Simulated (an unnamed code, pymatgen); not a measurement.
# From a powder pattern to the unit cell

A single-phase powder gives the lines below with Cu Kα (mean) X-rays, λ = 1.54184 Å. It contains Hg and Mo. Its calculated density is 12.43 g/cm³.

Simulated with pymatgen: kinematic powder X-ray diffraction, neutral independent atoms without anomalous dispersion, Lorentz-polarisation factor of an unpolarised beam without monochromator; isotropic B of 0.2 Å² (Hg) and 0.28 Å² (Mo). Listed are lines of intensity 0.1 or more between 10° and 150°, the first 20.

```csv
2θ (°),I
22.082,12.9
31.428,11.3
38.745,100.0
45.042,48.2
50.711,6.5
55.953,4.9
65.596,30.1
70.134,3.2
74.546,2.1
78.866,35.6
83.122,10.4
87.341,1.5
91.545,2.8
100.001,5.8
104.301,2.5
108.685,1.9
113.187,22.4
117.845,23.0
122.713,2.8
127.864,1.5
```

Q: What are the crystal system, the lattice parameters and the possible space groups?

Take 1/d² = (2 sin θ/λ)² for each line. The values are whole multiples N of one number, 0.061713 Å⁻², so the metric is cubic with N = h² + k² + l².

```
 2θ (°)  1/d² (Å⁻²)   N       hkl  a = d√N (Å)
 22.082     0.06171   1       100       4.0255
 31.428     0.12342   2       110       4.0255
 38.745     0.18514   3       111       4.0254
 45.042     0.24685   4       200       4.0255
 50.711     0.30856   5       210       4.0254
 55.953     0.37028   6       211       4.0254
 65.596     0.49370   8       220       4.0254
 70.134     0.55541   9  221, 300       4.0255
 74.546     0.61712  10       310       4.0254
 78.866     0.67884  11       311       4.0254
 83.122     0.74055  12       222       4.0254
 87.341     0.80227  13       320       4.0254
 91.545     0.86398  14       321       4.0254
100.001     0.98741  16       400       4.0254
104.301     1.04912  17  410, 322       4.0254
108.685     1.11082  18  411, 330       4.0254
113.187     1.17255  19       331       4.0254
117.845     1.23426  20       420       4.0254
122.713     1.29597  21       421       4.0254
127.864     1.35768  22       332       4.0254
```

Cell: a = 4.0254 Å; volume 65.2 Å³.

In the true structure no condition holds for general hkl: the lattice is primitive. The space group sets no further condition on zones or rows. Absences alone leave P23, Pm-3, P432, P-43m and Pm-3m; intensities must choose among them.

The cell's mass is ρV/1.6605 = 488 u, which 1 × HgMo3 (488.41 u each) matches.

The pattern was computed from this structure, HgMo3, Pm-3m (no. 221):

| site | atom | x | y | z |
| --- | --- | --- | --- | --- |
| 1a | Hg | 0 | 0 | 0 |
| 3c | Mo | 1/2 | 1/2 | 0 |

The structure is made up (other elements in a known structure type) and was relaxed with DFT (r2SCAN) in that symmetry; it need not be stable.

Run times and hardware (HgMo3), all on 4 threads of Arm Neoverse V2, shared host:

| program | run | level | atoms | k-mesh | cutoff | wall time |
| --- | --- | --- | --- | --- | --- | --- |
| pymatgen | X-ray powder pattern | – | – | – | – | 1 s |
| unnamed code | cell relaxation | r2SCAN | 4 | 7×7×7 | 500 eV | 7.9 s |

[Logs are printed without paths, hosts, clocks, repeated set-up lines and the standing remarks that a program may print on its own settings, such as how far it seeks lower states.]

[A formula made up here can match a known compound.]
